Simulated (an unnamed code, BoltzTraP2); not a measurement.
# Strain and the band edges of KRbF2 (invented, CuAu-ordered zincblende type)

What does a small strain do to the gap and valleys of KRbF2 (invented, CuAu-ordered zincblende type)? The cell was relaxed beforehand at this level; its volume lies 1.6 % over that of the starting entry.

Method: DFT PBE, scalar-relativistic, plane waves, PAW, in the unnamed code.

## 1. Set-up

The structure is tetragonal, space group P-4m2 (No. 115). Conventional cell: a = 4.329 Å, b = 4.329 Å, c = 6.099 Å, α = 90.00°, β = 90.00°, γ = 90.00°. Nearest to K lie 4 F at 2.59 Å. Nearest to Rb lie 4 F at 2.70 Å. Nearest to F lie 2 K at 2.59 Å and 2 Rb at 2.70 Å. Farther neighbours and most contacts between anions are not listed.

## 2. Tight relaxation

The runs that follow take small differences, which need a base closer to rest than an ordinary relaxation gives.

The input, input.yaml:

```yaml
crystal:
  lattice:
    - [4.3289107235, 0.0, 0.0]
    - [0.0, 4.3289107235, 0.0]
    - [0.0, 0.0, 6.0988555023]
  atoms:
    - { symbol: K, position: [0.0, 0.0, 0.0] }
    - { symbol: Rb, position: [0.5, 0.5, 0.5] }
    - { symbol: F, position: [0.0, 0.5, 0.2340703733] }
    - { symbol: F, position: [0.5, 0.0, 0.7659296267] }
kpoints:
  mp_grid: { grid: [6, 6, 4] }
hamiltonian:
  xc: pbe
scf:
  occupations: { method: fixed }
output:
  forces: true
  stress: true
  eigenvalues: true
relax:
  adjacent_minimum: "off"
  f_tol: 0.001
  max_steps: 60
  cell: { stress_tol: 0.01 }
```

Launch:

```console
dft run input.yaml --threads 2 --pin off --max-ram 5120MiB --backend cpu --events-out ev --progress --plain --runs-dir out
```

Numbers of over 12 decimals in the logs are rounded to 6 here.

The log of the run:

```text
Engine: dft, aarch64-unknown-linux-gnu
Pseudopotentials: kind: paw
Pseudopotential: K, paw, valence charge 9, recommended cutoff 420 eV (normal), K.paw
Pseudopotential: Rb, paw, valence charge 9, recommended cutoff 420 eV (normal), Rb.paw
Pseudopotential: F, paw, valence charge 7, recommended cutoff 420 eV (normal), F.paw
Functional definition: PBE
  parameter kappa = 0.804
[...]
F+E_penalty+E_count = -6426.72149515 eV   max|allowed force component| = 8.504e-5 eV/Å   (the final SCF, on the basis selected at the relaxed cell)
  cell:  # Å, volume = 114.4617 Å³
    - [4.330415, 0.0, 0]
    - [0.0, 4.330415, 0.0]
    - [0, 0.0, 6.103811]
  atoms:
    - { symbol: K, position: [0, 0.0, 0] }
    - { symbol: Rb, position: [0.500000, 0.500000, 0.5] }
    - { symbol: F, position: [0, 0.500000, 0.234056] }
    - { symbol: F, position: [0.500000, 0.0, 0.765944] }
[key lines of the parts left out:]
SCF converged after 6 iterations
Free energy (F): -6426.721495 eV
Fermi energy:    -0.258230 eV
P = ⅓ Tr σ = 0.0042 GPa (0.042 kbar)
```

Wall time 16 s (2 threads of Arm Neoverse V2, shared host); peak memory 0.37 GiB.

Little changed from the start: no atom moved by 0.005 Å and no cell edge by 0.1 %.

Numbers from this step:

| Item | Value |
| --- | --- |
| free energy | -6426.7215 eV |
| pressure | 0.004166 GPa |
| energy per atom | -1606.6804 eV |
| volume per atom | 28.62 Å³ |
| VBM k | -0.5, -0.5, 0 |
| CBM k | 0, 0, 0 |
| gap on the ground-state mesh | 4.751 eV |
| direct gap on the ground-state mesh | 4.848 eV |

## 3. Curvature at the band edges

Central differences along 13 directions give the curvature at each extremum. Two step lengths are used, which the caption names.

The input, input.yaml:

```yaml
crystal:
  lattice:
    - [4.3304147002, 0.0, 0.0]
    - [0.0, 4.3304147002, 0.0]
    - [0.0, 0.0, 6.1038107711]
  atoms:
    - { symbol: K, position: [0.0, 0.0, 0.0] }
    - { symbol: Rb, position: [0.5, 0.5, 0.5] }
    - { symbol: F, position: [0.0, 0.5, 0.2340557147] }
    - { symbol: F, position: [0.5, 0.0, 0.7659442853] }
kpoints:
  mp_grid: { grid: [6, 6, 4] }
hamiltonian:
  xc: pbe
scf:
  occupations: { method: gaussian, width: 0.01 }
  n_extra_bands: 10
output:
  eigenvalues: true
  eigenstates:
    kpoints:
      - [0.0, 0.0, 0.0]
      - [0.005513655, 0.0, 0.0]
      - [0.0, 0.005513655, 0.0]
      - [0.0, 0.0, 0.007771613]
      - [0.003898743, 0.003898743, 0.0]
      - [0.003898743, -0.003898743, 0.0]
      - [0.003898743, 0.0, 0.00549536]
      - [0.003898743, 0.0, -0.00549536]
      [... 151 more points cut here ...]
checkpoint:
  read: start.run
  write: ck
  compress: false
  write_wavefunctions: false
  write_every: 100000
```

The log of the run:

```text
Warning: checkpoint.read: basis.xc_grid differs: saved 2, current 1 (points along each axis for each point of the dense box; where the key is left out runs that use forces, runs that use the stress, dielectric runs by a finite field, finite-displacement phonons, runs of phonons.displacement_patterns under a GGA or a meta-GGA, phonons by method: dfpt, dielectric runs by the response, runs on support functions, runs on [...]
[...]
--- Band table (eV; the first three rows and the last of 30) ---
  k-point 0: bands = [... 12 lower, -0.5828, -0.5743, -0.3553, -0.3553, 4.4917, 7.4700, 7.5080, 10.8413, ... 6 higher]
  k-point 1: bands = [... 12 lower, -0.5558, -0.5558, -0.3846, -0.3846, 4.8853, 6.9736, 7.9320, 9.9671, ... 6 higher]
  k-point 2: bands = [... 12 lower, -0.5133, -0.5133, -0.4292, -0.4292, 5.7013, 6.1175, 8.7544, 8.8003, ... 6 higher]
  k-point 29: bands = [... 12 lower, -0.5627, -0.4158, -0.3501, -0.3501, 7.3626, 7.5456, 7.5456, 8.2508, ... 6 higher]
[key lines of the parts left out:]
SCF converged after 3 iterations
Free energy (F): -6426.721662 eV
Fermi energy:    2.116700 eV
```

Run time: 22 s. Hardware: 2 threads; peak memory 0.47 GiB; 43 s of CPU time.

Numbers from this step:

| Item | Value |
| --- | --- |
| free energy | -6426.7217 eV |
| gap | 4.750 eV |
| gap on the ground-state mesh | 4.750 eV |
| direct gap on the ground-state mesh | 4.847 eV |
| least direct gap at the extrema | 4.847 eV |

Principal masses from central differences at 0.008 and 0.03 1/Å; none where several bands meet, where no mass tensor could be fitted or where the gap at the point is too small for a parabola. Band extrema:

| band | point | k1 | k2 | k3 | valleys in the zone | degeneracy | E - E_VBM (eV) | direct gap there (eV) | m1 (m_e) | m2 (m_e) | m3 (m_e) | DOS mass of one valley (m_e) | conductivity mass (m_e) | non-parabolicity (1/eV) |
| --- | --- | --- | --- | --- | --- | --- | --- | --- | --- | --- | --- | --- | --- | --- |
| conduction | Γ | 0 | 0 | 0 | 1 | 1 | 4.75 | 4.847 | 0.598 | 0.598 | 0.611 | 0.602 | 0.602 | - |
| valence | M | -0.5 | -0.5 | 0 | 1 | 1 | 0 | 7.387 | 4.08 | 6.5 | 6.5 | 5.57 | 5.43 | - |
| valence | A | -0.5 | -0.5 | -0.5 | 1 | 2 | -0.0918 | 7.713 | - | - | - | - | - | - |

The refined gap is 4.750 eV, within a few meV of the value on the ground-state mesh.

## 4. Strained cell: uniform, +0.5 %

Uniform scaling of the cell gives the volume potentials and the stiffness against it.

The cell differs from the one that the last finished run ended in (a 4.330 → 4.352 Å, b 4.330 → 4.352 Å, c 6.104 → 6.134 Å).

The input, input.yaml:

```yaml
crystal:
  lattice:
    - [4.3520667737, 0.0, 0.0]
    - [0.0, 4.3520667737, 0.0]
    - [0.0, 0.0, 6.134329825]
  atoms:
    - { symbol: K, position: [0.0, 0.0, 0.0] }
    - { symbol: Rb, position: [0.5, 0.5, 0.5] }
    - { symbol: F, position: [0.0, 0.5, 0.2340557147] }
    - { symbol: F, position: [0.5, 0.0, 0.7659442853] }
kpoints:
  mp_grid: { grid: [4, 4, 4] }
hamiltonian:
  xc: pbe
scf:
  occupations: { method: gaussian, width: 0.01 }
  n_extra_bands: 7
output:
  forces: true
  stress: true
  eigenvalues: true
  eigenstates: { kpoints: [[0.0, 0.0, 0.0], [0.5, 0.5, 0.0]] }
  write_potential: true
  volumetric_format: npy
relax:
  adjacent_minimum: "off"
  f_tol: 0.002
  max_steps: 30
```

The log of the run:

```text
[...]
--- Relaxed structure (3 steps of the walk, 2 accepted, 0 SCFs on fresh bases) ---
  F+E_penalty+E_count = -6426.71984466 eV   max|allowed force component| = 1.839e-5 eV/Å
  atoms:
    - { symbol: K, position: [0, 0.0, 0.0] }
    - { symbol: Rb, position: [0.500000, 0.500000, 0.500000] }
    - { symbol: F, position: [0, 0.500000, 0.234249] }
    - { symbol: F, position: [0.500000, 0.0, 0.765751] }
[key lines of the parts left out:]
SCF converged after 4 iterations
Free energy (F): -6426.719845 eV
Fermi energy:    2.023005 eV
P = ⅓ Tr σ = -0.2664 GPa (-2.664 kbar)
```

It took 7.1 s on 2 threads; peak memory 0.34 GiB; 14 s of CPU time.

No atom moved by 0.005 Å in the relaxation.

A gap read on the k-mesh alone can miss the band edges.

From the run's Fermi level; bands 1 to 16 are filled. Levels at the listed points:

| k1 | k2 | k3 | band 14 (eV) | band 15 (eV) | band 16 (eV) | band 17 (eV) | band 18 (eV) | band 19 (eV) |
| --- | --- | --- | --- | --- | --- | --- | --- | --- |
| 0 | 0 | 0 | -2.659 | -2.452 | -2.452 | 2.358 | 5.338 | 5.372 |
| 0.5 | 0.5 | 0 | -2.452 | -2.452 | -2.358 | 5.004 | 5.416 | 5.416 |

The pressure is -0.27 GPa.

## 5. Strained cell: uniform, -0.5 %

The same strain reversed: the difference of the two runs gives the linear term.

The cell differs from the one that the last finished run ended in (a 4.352 → 4.309 Å, b 4.352 → 4.309 Å, c 6.134 → 6.073 Å).

Edit input.yaml of step 4 so:

```diff
@@ -2,5 +2,5 @@
   lattice:
-    - [4.3520667737, 0.0, 0.0]
-    - [0.0, 4.3520667737, 0.0]
-    - [0.0, 0.0, 6.134329825]
+    - [4.3087626266, 0.0, 0.0]
+    - [0.0, 4.3087626266, 0.0]
+    - [0.0, 0.0, 6.0732917173]
   atoms:
```

The log of the run:

```text
[...]
Crystal: 4 atoms, lattice volume = 112.753 Å³
Basis set: ecut = 420 eV, 2173 PW (Γ), exchange–correlation on 60×60×90 points (8 copies of the dense FFT grid, shifted against one another)
Bands: 23, of which v1, the nominal top of the filled ones, is band 16 counted from 1 (15 counted from 0)
Symmetry: 8 space group operations
[...]
k-point 17: bands = [... 12 lower, -0.4929, -0.3410, -0.2740, -0.2740, 7.4666, 7.6645, 7.6645, 8.3704, ... 3 higher]
--- Relaxed structure (3 steps of the walk, 3 accepted, 0 SCFs on fresh bases) ---
  F+E_penalty+E_count = -6426.71986462 eV   max|allowed force component| = 1.937e-5 eV/Å
  atoms:
    - { symbol: K, position: [0, 0.0, 0] }
    - { symbol: Rb, position: [0.5, 0.5, 0.500000] }
    - { symbol: F, position: [0, 0.5, 0.233856] }
    - { symbol: F, position: [0.5, 0.0, 0.766144] }
[key lines of the parts left out:]
SCF converged after 4 iterations
Free energy (F): -6426.719865 eV
Fermi energy:    2.213272 eV
P = ⅓ Tr σ = 0.2950 GPa (2.950 kbar)
```

The job ended after 6.7 s (2 threads; peak memory 0.34 GiB).

Hardly anything moved in the relaxation; the energy changed by under 0.2 meV an atom.

From the run's Fermi level; bands 1 to 16 are filled. Levels at the listed points:

| k1 | k2 | k3 | band 14 (eV) | band 15 (eV) | band 16 (eV) | band 17 (eV) | band 18 (eV) | band 19 (eV) |
| --- | --- | --- | --- | --- | --- | --- | --- | --- |
| 0 | 0 | 0 | -2.723 | -2.493 | -2.493 | 2.392 | 5.368 | 5.412 |
| 0.5 | 0.5 | 0 | -2.493 | -2.493 | -2.392 | 5.02 | 5.459 | 5.459 |

The pressure is 0.30 GPa.

## 6. Strained cell: along x, +0.5 %

A stretch along x gives the potentials and stresses for that axis.

The cell differs from the one that the last finished run ended in (a 4.309 → 4.352 Å, b 4.309 → 4.330 Å, c 6.073 → 6.104 Å).

Edit input.yaml of step 5 so:

```diff
@@ -2,5 +2,5 @@
   lattice:
-    - [4.3087626266, 0.0, 0.0]
-    - [0.0, 4.3087626266, 0.0]
-    - [0.0, 0.0, 6.0732917173]
+    - [4.3520667737, 0.0, 0.0]
+    - [0.0, 4.3304147002, 0.0]
+    - [0.0, 0.0, 6.1038107711]
   atoms:
```

The log of the run:

```text
[...]
Crystal: 4 atoms, lattice volume = 115.034 Å³
Basis set: ecut = 420 eV, 2269 PW (Γ), exchange–correlation on 60×60×90 points (8 copies of the dense FFT grid, shifted against one another)
Bands: 23, of which v1, the nominal top of the filled ones, is band 16 counted from 1 (15 counted from 0)
Symmetry: 4 space group operations
[...]
--- Relaxed structure (4 steps of the walk, 4 accepted, 0 SCFs on fresh bases) ---
  F+E_penalty+E_count = -6426.72111686 eV   max|allowed force component| = 1.021e-4 eV/Å
  atoms:
    - { symbol: K, position: [-1.11039363649678e-19, 0.0, -0.000475412] }
    - { symbol: Rb, position: [0.500000, 0.500000, 0.499450] }
    - { symbol: F, position: [1.2182503089962504e-19, 0.500000, 0.234577] }
    - { symbol: F, position: [0.500000, 0.0, 0.766448] }
[key lines of the parts left out:]
SCF converged after 5 iterations
Free energy (F): -6426.721117 eV
Fermi energy:    2.085310 eV
P = ⅓ Tr σ = -0.0890 GPa (-0.890 kbar)
```

The job ended after 13 s (2 threads; peak memory 0.36 GiB; 26 s of CPU time).

Hardly anything moved in the relaxation; the energy changed by under 0.2 meV an atom.

From the run's Fermi level; bands 1 to 16 are filled. Levels at the listed points:

| k1 | k2 | k3 | band 14 (eV) | band 15 (eV) | band 16 (eV) | band 17 (eV) | band 18 (eV) | band 19 (eV) |
| --- | --- | --- | --- | --- | --- | --- | --- | --- |
| 0 | 0 | 0 | -2.68 | -2.466 | -2.465 | 2.37 | 5.353 | 5.389 |
| 0.5 | 0.5 | 0 | -2.466 | -2.465 | -2.37 | 5.008 | 5.426 | 5.432 |

## 7. Strained cell: along x, -0.5 %

The same strain reversed: the difference of the two runs gives the linear term.

The cell differs from the one that the last finished run ended in (a 4.352 → 4.309 Å).

Edit input.yaml of step 6 so:

```diff
@@ -2,3 +2,3 @@
   lattice:
-    - [4.3520667737, 0.0, 0.0]
+    - [4.3087626266, 0.0, 0.0]
     - [0.0, 4.3304147002, 0.0]
```

The log of the run:

```text
[...]
Crystal: 4 atoms, lattice volume = 113.889 Å³
Basis set: ecut = 420 eV, 2221 PW (Γ), exchange–correlation on 60×60×90 points (8 copies of the dense FFT grid, shifted against one another)
Bands: 23, of which v1, the nominal top of the filled ones, is band 16 counted from 1 (15 counted from 0)
Symmetry: 4 space group operations
[...]
k-point 26: bands = [... 12 lower, -0.5389, -0.3906, -0.3264, -0.3246, 7.3947, 7.5860, 7.5891, 8.2896, ... 3 higher]
--- Relaxed structure (4 steps of the walk, 4 accepted, 0 SCFs on fresh bases) ---
  F+E_penalty+E_count = -6426.72111342 eV   max|allowed force component| = 7.949e-4 eV/Å
  atoms:
    - { symbol: K, position: [0, 0, 0.000477556] }
    - { symbol: Rb, position: [0.5, 0.500000, 0.500557] }
    - { symbol: F, position: [0, 0.500000, 0.233488] }
    - { symbol: F, position: [0.5, 0, 0.765478] }
[key lines of the parts left out:]
SCF converged after 5 iterations
Free energy (F): -6426.721113 eV
Fermi energy:    2.148930 eV
P = ⅓ Tr σ = 0.0984 GPa (0.984 kbar)
```

Elapsed: 13 s, on 2 threads; peak memory 0.35 GiB; 26 s of CPU time.

No atom moved by 0.005 Å in the relaxation.

From the run's Fermi level; bands 1 to 16 are filled. Levels at the listed points:

| k1 | k2 | k3 | band 14 (eV) | band 15 (eV) | band 16 (eV) | band 17 (eV) | band 18 (eV) | band 19 (eV) |
| --- | --- | --- | --- | --- | --- | --- | --- | --- |
| 0 | 0 | 0 | -2.702 | -2.479 | -2.478 | 2.381 | 5.353 | 5.395 |
| 0.5 | 0.5 | 0 | -2.481 | -2.479 | -2.381 | 5.015 | 5.443 | 5.449 |

[end of part 1 of 2]

[Launcher and loader lines and one remark on files are left out of these logs.]

[Logs are printed without paths, hosts, clocks, repeated set-up lines and the standing remarks that a program may print on its own settings, such as how far it seeks lower states.]

[Hosts, paths, dates, database ids (printed as entryN), source tags and the programs' standing remarks are cut or masked in the printed files.]
